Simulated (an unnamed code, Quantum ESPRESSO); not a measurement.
# Nb(100), 5 layers, one monolayer of Na on top sites: vacuum level and surface dipole, part 2 of 6

Wanted: work functions and the surface dipole of Nb(100), 5 layers, one monolayer of Na on top sites at several levels, with their cost.

Quantum ESPRESSO 7.5; plane-wave DFT, PBE, GBRV ultrasoft pseudopotentials; geometry and cross-check by the unnamed code with PAW datasets.

So far. Step 2 (Relaxation with the unnamed code): The relaxation lowers the energy by 19 meV an atom. Held were the atoms numbered 1, 2 and 3; the forces quoted are those on the free ones.

## 3. Self-consistent run

A dipole correction (tefield, dipfield, eamp = 0) lets each face keep its own vacuum level; its ramp sits in the vacuum at emaxpos, and symmetry is switched off.

Level of this step: plane-wave DFT, PBE, GBRV ultrasoft pseudopotentials (Quantum ESPRESSO 7.5).

Contents of scf.in:

```
&control
  prefix = 'scf'
  outdir = './out'
  pseudo_dir = './pseudo'
  calculation = 'scf'
  tprnfor = .true.
  tefield = .true.
  dipfield = .true.
/
&system
  ibrav = 0
  nat = 6
  ntyp = 2
  ecutwfc = 40
  ecutrho = 200
  occupations = 'smearing'
  smearing = 'mv'
  degauss = 0.02
  edir = 3
  emaxpos = 0.97
  eopreg = 0.04
  eamp = 0.0
/
&electrons
  conv_thr = 1e-07
  mixing_beta = 0.4
  electron_maxstep = 120
  mixing_mode = 'local-TF'
/
ATOMIC_SPECIES
  Nb  92.9064  nb_pbe_v1.uspp.F.UPF
  Na  22.9898  na_pbe_v1.5.uspp.F.UPF
CELL_PARAMETERS angstrom
  3.30000000000000 0.00000000000000 0.00000000000000
  0.00000000000000 3.30000000000000 0.00000000000000
  0.00000000000000 0.00000000000000 25.60000000000000
ATOMIC_POSITIONS crystal
  Nb  0.000000000000 0.000000000000 0.324218750000
  Nb  0.500000000000 0.500000000000 0.388671875000
  Nb  0.000000000000 0.000000000000 0.453125000000
  Nb  0.500000000000 0.500000000000 0.519097036625
  Nb  -0.000000000000 0.000000000000 0.575903792731
  Na  -0.000000000000 0.000000000000 0.704906115655
K_POINTS automatic
  8 8 1 0 0 0
```

On the command line:

```sh
$ OMP_NUM_THREADS=1 mpirun -n 4 pw.x -nk 4 -in scf.in > scf.out
```

The log of the run:

```text
Program PWSCF v.7.5 starts
[citation notice left out]

     Parallel version (MPI & OpenMP), running on       4 processor cores
     Number of MPI processes:                 4
     Threads/MPI process:                     1

     MPI processes distributed on     1 nodes
[...]
Current dimensions of program PWSCF are:
     Max number of different atomic species (ntypx) = 10
     Max number of k-points (npk) =  40000
     Max angular momentum in pseudopotentials (lmaxx) =  4
     Presently no symmetry can be used with electric field

     K-points division:     npool     =       4
     Subspace diagonalization in iterative solution of the eigenvalue problem:
     a serial algorithm will be used

     G-vector sticks info
     --------------------
     sticks:   dense  smooth     PW     G-vecs:    dense   smooth      PW
     Sum         621     497    145                89773    64403   10941

     Using Slab Decomposition

     bravais-lattice index     =            0
     lattice parameter (alat)  =       6.2361  a.u.
     unit-cell volume          =    1881.3277 (a.u.)^3
     number of atoms/cell      =            6
     number of atomic types    =            2
     number of electrons       =        74.00
     number of Kohn-Sham states=           44
     kinetic-energy cutoff     =      40.0000  Ry
     charge density cutoff     =     200.0000  Ry
     scf convergence threshold =      1.0E-07
     mixing beta               =       0.4000
     number of iterations used =            8  local-TF  mixing
     Exchange-correlation=  SLA  PW   PBX  PBC
                           (   1   4   3   4   0   0   0)

     celldm(1)=   6.236096  celldm(2)=   0.000000  celldm(3)=   0.000000
     celldm(4)=   0.000000  celldm(5)=   0.000000  celldm(6)=   0.000000

     crystal axes: (cart. coord. in units of alat)
               a(1) = (   1.000000   0.000000   0.000000 )
               a(2) = (   0.000000   1.000000   0.000000 )
               a(3) = (   0.000000   0.000000   7.757576 )

     reciprocal axes: (cart. coord. in units 2 pi/alat)
               b(1) = (  1.000000  0.000000  0.000000 )
               b(2) = (  0.000000  1.000000  0.000000 )
               b(3) = (  0.000000  0.000000  0.128906 )

     PseudoPot. # 1 for Nb read from file:
     ./pseudo/nb_pbe_v1.uspp.F.UPF
     Pseudo is Ultrasoft + core correction, Zval = 13.0
     Generated by new atomic code, or converted to UPF format
     Using radial grid of  887 points,  6 beta functions with:
                l(1) =   0
                l(2) =   0
                l(3) =   1
                l(4) =   1
                l(5) =   2
                l(6) =   2
     Q(r) pseudized with  6 coefficients,  rinner =    1.000   1.000   1.000
                                                       1.000   1.000

     PseudoPot. # 2 for Na read from file:
     ./pseudo/na_pbe_v1.5.uspp.F.UPF
     Pseudo is Ultrasoft, Zval =  9.0
     Generated by new atomic code, or converted to UPF format
     Using radial grid of  819 points,  5 beta functions with:
                l(1) =   0
                l(2) =   0
                l(3) =   1
                l(4) =   1
                l(5) =   2
     Q(r) pseudized with  8 coefficients,  rinner =    1.250   1.250   1.250
                                                       1.250   1.250

     atomic species   valence    mass     pseudopotential
     Nb               13.00    92.90640     Nb( 1.00)
     Na                9.00    22.98980     Na( 1.00)

     No symmetry found

   Cartesian axes

     site n.     atom                  positions (alat units)
         1        Nb     tau(   1) = (   0.0000000   0.0000000   2.5151515  )
         2        Nb     tau(   2) = (   0.5000000   0.5000000   3.0151515  )
         3        Nb     tau(   3) = (   0.0000000   0.0000000   3.5151515  )
         4        Nb     tau(   4) = (   0.5000000   0.5000000   4.0269346  )
         5        Nb     tau(   5) = (   0.0000000   0.0000000   4.4676173  )
         6        Na     tau(   6) = (   0.0000000   0.0000000   5.4683626  )

     number of k points=    34  Marzari-Vanderbilt smearing, width (Ry)=  0.0200
                       cart. coord. in units 2pi/alat
        k(    1) = (   0.0000000   0.0000000   0.0000000), wk =   0.0312500
        k(    2) = (   0.0000000   0.1250000   0.0000000), wk =   0.0625000
        k(    3) = (   0.0000000   0.2500000   0.0000000), wk =   0.0625000
        k(    4) = (   0.0000000   0.3750000   0.0000000), wk =   0.0625000
        k(    5) = (   0.0000000  -0.5000000   0.0000000), wk =   0.0312500
        k(    6) = (   0.1250000   0.0000000   0.0000000), wk =   0.0625000
        k(    7) = (   0.1250000   0.1250000   0.0000000), wk =   0.0625000
        k(    8) = (   0.1250000   0.2500000   0.0000000), wk =   0.0625000
        k(    9) = (   0.1250000   0.3750000   0.0000000), wk =   0.0625000
        k(   10) = (   0.1250000  -0.5000000   0.0000000), wk =   0.0625000
[...]
k(   34) = (  -0.5000000  -0.5000000   0.0000000), wk =   0.0312500

     Dense  grid:    89773 G-vectors     FFT dimensions: (  30,  30, 225)

     Smooth grid:    64403 G-vectors     FFT dimensions: (  25,  25, 200)

     Initial potential from superposition of free atoms

     starting charge      73.9800, renormalised to      74.0000

     negative rho (up, down):  3.489E-03 0.000E+00

     Adding external electric field

     Computed dipole along edir(3) :
        Dipole                0.0473 Ry au,          0.1201 Debye
        Dipole field          0.0003 Ry au,

        Potential amp.       -0.0293 Ry
        Total length         46.4419 bohr

     Starting wfcs are   70 randomized atomic wfcs

     Self-consistent Calculation

     iteration #  1     ecut=    40.00 Ry     beta= 0.40
     Davidson diagonalization with overlap
     ethr =  1.00E-02,  avg # of iterations =  2.0

     negative rho (up, down):  1.232E-03 0.000E+00

     Adding external electric field

     Computed dipole along edir(3) :
        Dipole                0.0608 Ry au,          0.1546 Debye
        Dipole field          0.0004 Ry au,

        Potential amp.       -0.0377 Ry
        Total length         46.4419 bohr

     total energy              =    -684.91084998 Ry
[...]
negative rho (up, down):  3.382E-03 0.000E+00

[...]
Dipole                0.0805 Ry au,          0.2046 Debye
[...]
total energy              =    -684.76569526 Ry
     estimated scf accuracy    <       0.00000290 Ry

     iteration # 30     ecut=    40.00 Ry     beta= 0.40
[...]
negative rho (up, down):  3.377E-03 0.000E+00

[...]
Dipole                0.0808 Ry au,          0.2053 Debye
[...]
total energy              =    -684.76569568 Ry
     estimated scf accuracy    <       0.00000331 Ry

     iteration # 31     ecut=    40.00 Ry     beta= 0.40
[...]
negative rho (up, down):  3.394E-03 0.000E+00

[...]
Dipole                0.0808 Ry au,          0.2053 Debye
[...]
total energy              =    -684.76569574 Ry
     estimated scf accuracy    <       0.00000059 Ry

     iteration # 32     ecut=    40.00 Ry     beta= 0.40
[...]
negative rho (up, down):  3.394E-03 0.000E+00

[...]
Dipole                0.0808 Ry au,          0.2053 Debye
[...]
total energy              =    -684.76569581 Ry
     estimated scf accuracy    <       0.00000029 Ry

     iteration # 33     ecut=    40.00 Ry     beta= 0.40
[...]
negative rho (up, down):  3.388E-03 0.000E+00

[...]
Dipole                0.0808 Ry au,          0.2053 Debye
[...]
total energy              =    -684.76569582 Ry
     estimated scf accuracy    <       0.00000011 Ry

     iteration # 34     ecut=    40.00 Ry     beta= 0.40
[...]
negative rho (up, down):  3.409E-03 0.000E+00

[...]
Dipole                0.0808 Ry au,          0.2054 Debye
[...]
total energy              =    -684.76569584 Ry
     estimated scf accuracy    <       0.00000043 Ry

     iteration # 35     ecut=    40.00 Ry     beta= 0.40
[...]
negative rho (up, down):  3.408E-03 0.000E+00

[...]
Dipole                0.0808 Ry au,          0.2054 Debye
[...]
total energy              =    -684.76569580 Ry
     estimated scf accuracy    <       0.00000044 Ry

     iteration # 36     ecut=    40.00 Ry     beta= 0.40
[...]
negative rho (up, down):  3.376E-03 0.000E+00

[...]
Dipole                0.0804 Ry au,          0.2045 Debye
[...]
End of self-consistent calculation

          k = 0.0000 0.0000 0.0000 (  8041 PWs)   bands (ev):

   -50.6996 -50.4994 -50.1058 -49.9044 -49.7432 -48.9137 -26.8562 -26.6952
   -26.6834 -26.6834 -26.5810 -26.5810 -26.3898 -26.1733 -26.1733 -26.0431
   -25.7740 -25.7740 -25.6583 -25.5236 -25.5236 -20.8390 -20.8063 -20.8063
    -1.2041  -0.0021   0.6489   0.9120   1.2564   1.4376   1.7343   2.2684
     3.0356   4.3180   4.4155   4.5267   4.5267   4.6133   4.7247   4.7247
     5.1478   5.2198   5.2198   5.2661

          k = 0.0000 0.1250 0.0000 (  8031 PWs)   bands (ev):

   -50.6947 -50.4912 -50.0950 -49.9073 -49.7507 -48.9132 -26.8669 -26.7444
   -26.7255 -26.6688 -26.6339 -26.5561 -26.3419 -26.2770 -26.1595 -25.9485
   -25.8375 -25.7863 -25.6130 -25.5522 -25.5510 -20.8380 -20.8156 -20.8055
    -0.9046   0.2231   0.8569   1.1218   1.3343   1.5085   1.9439   2.4062
     3.0931   4.0259   4.0756   4.1844   4.3345   4.4862   4.7043   4.8348
     4.9390   5.1497   5.9018   5.9488

          k = 0.0000 0.2500 0.0000 (  8055 PWs)   bands (ev):

   -50.6830 -50.4712 -50.0648 -49.9175 -49.7704 -48.9120 -26.9059 -26.8625
   -26.8051 -26.7287 -26.6337 -26.4907 -26.3753 -26.3146 -26.1168 -25.8969
   -25.8682 -25.8202 -25.6317 -25.6128 -25.5562 -20.8380 -20.8355 -20.8036
    -0.1130   0.6968   1.2078   1.3028   1.4684   1.7874   2.6345   2.8635
     3.3607   3.5509   3.6595   4.0272   4.1914   4.2019   4.5020   4.6799
     5.4680   5.6830   5.7762   6.0849

          k = 0.0000 0.3750 0.0000 (  8080 PWs)   bands (ev):

   -50.6712 -50.4508 -50.0215 -49.9387 -49.7925 -48.9108 -26.9733 -26.9502
   -26.8681 -26.8280 -26.5984 -26.4447 -26.4164 -26.3214 -26.0417 -25.9074
   -25.8681 -25.8519 -25.7386 -25.6018 -25.5595 -20.8603 -20.8331 -20.8017
     0.6864   0.7911   1.2138   1.5427   1.7836   2.4968   2.9162   3.0668
     3.1683   3.7469   3.7817   3.8424   4.0706   4.5341   4.9557   5.0153
     5.3652   5.8939   6.0476   6.0731

          k = 0.0000-0.5000 0.0000 (  8084 PWs)   bands (ev):

   -50.6663 -50.4422 -49.9804 -49.9699 -49.8025 -48.9103 -26.9964 -26.9948
   -26.8788 -26.8773 -26.5838 -26.4793 -26.3825 -26.3230 -25.9495 -25.9354
   -25.9213 -25.8321 -25.7996 -25.5941 -25.5650 -20.8695 -20.8320 -20.8009
     0.6965   0.8025   1.4021   1.7156   2.0873   2.7764   2.8731   2.9842
     3.2203   3.7572   3.7755   3.8664   4.0318   4.6816   5.1372   5.3522
     5.5135   5.9136   6.1091   6.4521

          k = 0.1250 0.0000 0.0000 (  8031 PWs)   bands (ev):

   -50.6947 -50.4912 -50.0950 -49.9073 -49.7507 -48.9132 -26.8669 -26.7444
   -26.7255 -26.6688 -26.6339 -26.5561 -26.3419 -26.2770 -26.1595 -25.9485
   -25.8375 -25.7863 -25.6130 -25.5522 -25.5510 -20.8380 -20.8156 -20.8055
    -0.9046   0.2231   0.8569   1.1218   1.3343   1.5085   1.9439   2.4062
     3.0931   4.0259   4.0756   4.1844   4.3345   4.4862   4.7043   4.8348
     4.9390   5.1497   5.9018   5.9488

[...]
the Fermi energy is     4.3282 ev

!    total energy              =    -684.76569581 Ry
     estimated scf accuracy    <       0.00000002 Ry
     smearing contrib. (-TS)   =       0.00120929 Ry
     internal energy E=F+TS    =    -684.76690509 Ry

     The total energy is F=E-TS. E is the sum of the following terms:
     one-electron contribution =   -5267.01191817 Ry
     hartree contribution      =    2636.28698201 Ry
     xc contribution           =    -106.18267729 Ry
     ewald contribution        =    2052.14066513 Ry
     electric field correction =       0.00004322 Ry

     convergence has been achieved in  36 iterations

     negative rho (up, down):  3.376E-03 0.000E+00

     Forces acting on atoms (cartesian axes, Ry/au):

     atom    1 type  1   force =    -0.00000007   -0.00000004    0.05153017
     atom    2 type  1   force =     0.00000005   -0.00000003   -0.05074353
     atom    3 type  1   force =    -0.00000005    0.00000004   -0.00027849
     atom    4 type  1   force =     0.00000008    0.00000007    0.00210174
     atom    5 type  1   force =     0.00000001   -0.00000004   -0.00251870
     atom    6 type  2   force =    -0.00000002   -0.00000000   -0.00009120

     Total force =     0.072396     Total SCF correction =     0.000528

[...]
=------------------------------------------------------------------------------=
   JOB DONE.
=------------------------------------------------------------------------------=
[key lines of the parts left out:]
Dipole field          0.0005 Ry au,
```

This step gave:

```
free energy             : -9316.7119 eV
Fermi energy            : 4.328 eV
dipole along the normal : 0.04258 e·Å
```

Routines nest. By routine:

```tsv
routine	calls
PWSCF	1
electrons	1
c_bands	36
cegterg	324
h_psi	1192
fftw	78190
vloc_psi	1192
sum_band	36
calbec	1552
mix_rho	36
h_psi:calbec	1192
add_vuspsi	1192
s_psi	1192
ffts	4378
```

The run needed 36 iterations to bring the estimated error under 1e-07 Ry; the largest force on any atom, held or free, is 1.32 eV/Å.

## 4. Electrostatic potential

The vacuum level is read from the electrostatic potential (plot_num = 11), averaged over planes.

Contents of pot.in:

```
&inputpp
  prefix = 'scf'
  outdir = './out'
  filplot = 'pot.dat'
  plot_num = 11
/
```

On the command line:

```sh
$ OMP_NUM_THREADS=1 mpirun -n 4 pp.x -in pot.in > pot.out
```

The log of the run:

```text
[banner, memory and clock lines left out]
Program POST-PROC v.7.5 starts

          URL

     ./out/scf.save/

     IMPORTANT: XC functional enforced from input :
     Exchange-correlation= PBE
                           (   1   4   3   4   0   0   0)
     Any further DFT definition will be discarded
     Please, verify this is what you really want

     negative rho (up, down):  3.376E-03 0.000E+00

     Adding external electric field

     Computed dipole along edir(3) :
        Dipole                0.0804 Ry au,          0.2045 Debye
        Dipole field          0.0005 Ry au,

        Potential amp.       -0.0499 Ry
        Total length         46.4419 bohr

     Calling punch_plot, plot_num =  11

     Adding external electric field

     Computed dipole along edir(3) :
        Dipole                0.0804 Ry au,          0.2045 Debye
        Dipole field          0.0005 Ry au,

        Potential amp.       -0.0499 Ry
        Total length         46.4419 bohr

     Writing data to file  pot.dat
     Message from routine chdens:
     namelist plot not found or invalid, exiting
```

Read from the output:

- work function of the upper face: 3.032 eV
- slope of the potential above: 0.004082 eV/Å
- upper vacuum line continued to the top atoms, over the Fermi level: 3.011 eV
- work function of the lower face: 3.741 eV
- slope of the potential below: -0.001431 eV/Å
- lower vacuum line continued to the bottom atoms, over the Fermi level: 3.732 eV

The potential energy, planar mean oscillates, so the rows of the table below give means over windows of 1.65 Å about each position, cut where the curve ends. Its maxima inside the range that stand out by 2 % of the span (Å: eV): 9.1: -6.56, 10.8: -6.70, 12.4: -6.14, 14.0: -10.1, 16.5: 2.53, 18.1: 26.7. Its minima: 8.3: -21.7, 9.9: -21.1, 11.6: -21.5, 13.3: -21.5, 14.7: -21.7, 17.3: 0.524, 18.9: -0.0977.

Electrostatic potential energy of an electron, with the sawtooth; zero at the Fermi level. The potential energy, planar mean by z; means over each step:

z (Å), potential energy, planar mean (eV) and a bar from the least value:
```
     0.82        3.7 ########################
     2.47        3.7 ########################
     4.12        3.7 ########################
     5.77        3.4 #######################
     7.42       -5.4 #############
     9.07      -13.9 ###
    10.72      -13.9 ###
    12.37      -13.4 ####
    14.02      -16.7 
    15.67       -4.4 ##############
    17.32        9.2 ##############################
    18.97        5.6 ##########################
    20.62        2.8 #######################
    22.27        3.0 #######################
    23.92        3.0 #######################
```

Electrostatic potential energy in the ca plane at fractional y = 0.000, with atoms of Nb and Na within 0.2 Å of it. With pseudopotentials it is smooth inside the atoms' cores, unlike the true potential.

Ten even steps from '0' (-125 eV) to '9' (37 eV), each cell a mean:
```
02577774101577763003677779999777777777777777
35677776435677775445777777998777777777777777
67777777767777777667777777777777777777777777
77777777777777777777777777777777777777777777
77777777777777777777777777777777777777777777
77777777777777777777777777777777777777777777
56777777556777776556777777887777777777777777
13677775213677764114677778999777777777777777
01577763000577762002677779999777777777777777
```
Columns run along c (16.0 Å, from fractional 0.33 to 0.95 of the cell; values clipped at the 3rd and 97th percentile), rows up along a (3.3 Å). Atoms in or near the plane, at fractional coordinates: Nb at (0.45, 0.00), Nb at (0.58, 0.00), Na at (0.70, 0.00).

A straight line through the vacuum has a slope of 4 meV/Å; the tail of the density may enter that fit.

## 5. Planar and running averages

A running mean over one period damps the atomic wiggles and leaves the mean of this pseudopotential's potential.

Contents of avg.in:

```
1
pot.dat
1.0
621
3
3.1180481056
```

On the command line:

```sh
$ OMP_NUM_THREADS=1 average.x < avg.in > avg.out
```

The log of the run:

```text
[banner, memory and clock lines left out]
Program AVERAGE v.7.5 starts

          URL

     Reading header from file  pot.dat
     Reading data from file  pot.dat
     Output written to file avg.dat

[...]
```

Numbers from this step:

```
average.x's running mean inside the slab, on the run's own zero                  : -9.571 eV
mean potential by an exact Fourier window inside the slab, on the run's own zero : -9.571 eV
```

Electrostatic potential energy of an electron, with the sawtooth; zero at the Fermi level; window 1.6500 Å. Potential energy against z:

```tsv
z (Å)	planar mean (eV)	running mean (eV)
0.0	3.56	3.50
0.5	3.74	3.67
1.0	3.74	3.74
1.5	3.74	3.74
2.0	3.74	3.74
2.5	3.74	3.74
3.0	3.74	3.74
3.5	3.74	3.74
4.0	3.73	3.73
4.5	3.72	3.72
5.0	3.70	3.67
5.5	3.62	3.56
6.0	3.41	3.25
6.5	2.86	2.40
7.0	1.35	-0.180
7.5	-3.07	-6.49
8.0	-16.7	-12.2
8.5	-19.5	-13.8
9.0	-7.46	-13.9
9.5	-12.5	-13.8
10.0	-21.1	-13.8
10.5	-10.2	-13.9
11.0	-9.14	-13.9
11.5	-20.8	-13.9
12.0	-14.1	-13.6
12.5	-6.21	-13.4
13.0	-17.0	-13.9
13.5	-19.4	-15.2
14.0	-10.2	-16.7
14.5	-19.2	-15.3
15.0	-17.8	-12.7
15.5	-3.53	-6.92
16.0	1.47	-0.506
16.5	2.53	1.60
17.0	1.57	4.59
17.5	6.23	11.4
18.0	26.7	13.3
18.5	10.7	11.9
19.0	0.388	5.23
19.5	1.77	1.58
20.0	2.46	2.30
20.5	2.79	2.70
21.0	2.93	2.89
21.5	2.99	2.97
22.0	3.02	3.01
22.5	3.03	3.02
23.0	3.03	3.03
23.5	3.03	3.03
24.0	3.03	3.03
24.5	3.03	3.09
25.0	3.15	3.24
25.5	3.50	3.46
```

Where the running mean is not flat inside, average.x's window, rounded to the grid, doesn't match the spacings there.

(Continued in part 3 of 6.)

[Logs are printed without paths, hosts, clocks, repeated set-up lines and the standing remarks that a program may print on its own settings, such as how far it seeks lower states.]

[Hosts, paths, dates, database ids (printed as entryN), source tags and the programs' standing remarks are cut or masked in the printed files.]

[Maps of the electrostatic potential energy from the unnamed code leave out the sawtooth potential of an applied field or a dipole correction, so their vacuum need not be flat; planar profiles and work functions include it.]
